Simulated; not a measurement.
Records of electronic-structure calculations.

```xyz
3
Lattice="4.722 0.000 0.000 -2.361 4.089 0.000 0.000 0.000 2.900" Properties=species:S:1:pos:R:3 pbc="T T T" subject="HfAgAu in the AlB2 type: Migdal–Eliashberg transition temperature" method="DFT PBE, scalar-relativistic, plane waves, PAW; PAW set soft_1" program="unnamed code" settings_of_one_run="cutoff 420 eV, 6×6×8 k-mesh, Methfessel-Paxton occupations, smearing width 0.2 eV, 12×12×20 scattering mesh, 3×3×2 q-mesh, PAW set soft 1" cost="9 runs, 37 min in all on 4 threads of Arm Neoverse V2, shared host (the runs of this entry)" notes="The structure was built from a prototype and need not be the compound’s stable phase. The program’s warnings: eigensolver not converged and phonon interpolation lacks quadrupole term. The resistivity is not converged: the component that moves most changes by 12 % between the two finest meshes at 300 K. No spin–orbit coupling, which matters for Au and Hf. The structure is a hand-built model. The run’s transport test calls it not converged in the mesh; ρ(300 K) moves by 12 % in the component that moves most. These meshes are coarse. The compound is a prototype filled by a generator; whether it can be made, and whether it orders so, was not tested. μ* is a typed number, phonons are harmonic, and spin fluctuations are left out; at μ* = 0.13 McMillan’s formula turns 1 % in λ into about 5.4 % in Tc." meshes="q 3×3×2, k 6×6×8, scattering 12×12×20" coupling_constant_lambda="0.478" log_mean_phonon_energy_omega_log="9.51 meV" allen_dynes_tc_at_mu_star_0p1="1.14 K" allen_dynes_tc_at_mu_star_0p13="0.654 K" anisotropic_eliashberg_tc_at_mu_star_0p1="1.25 K" anisotropic_eliashberg_tc_at_mu_star_0p13="0.756 K"
Hf    0.000    0.000    0.000
Ag    0.000    2.726    1.450
Au    2.361    1.363    1.450
```

[Logs are printed without paths, hosts, clocks, repeated set-up lines and the standing remarks that a program may print on its own settings, such as how far it seeks lower states.]

[Hosts, paths, dates, database ids (printed as entryN), source tags and the programs' standing remarks are cut or masked in the printed files.]
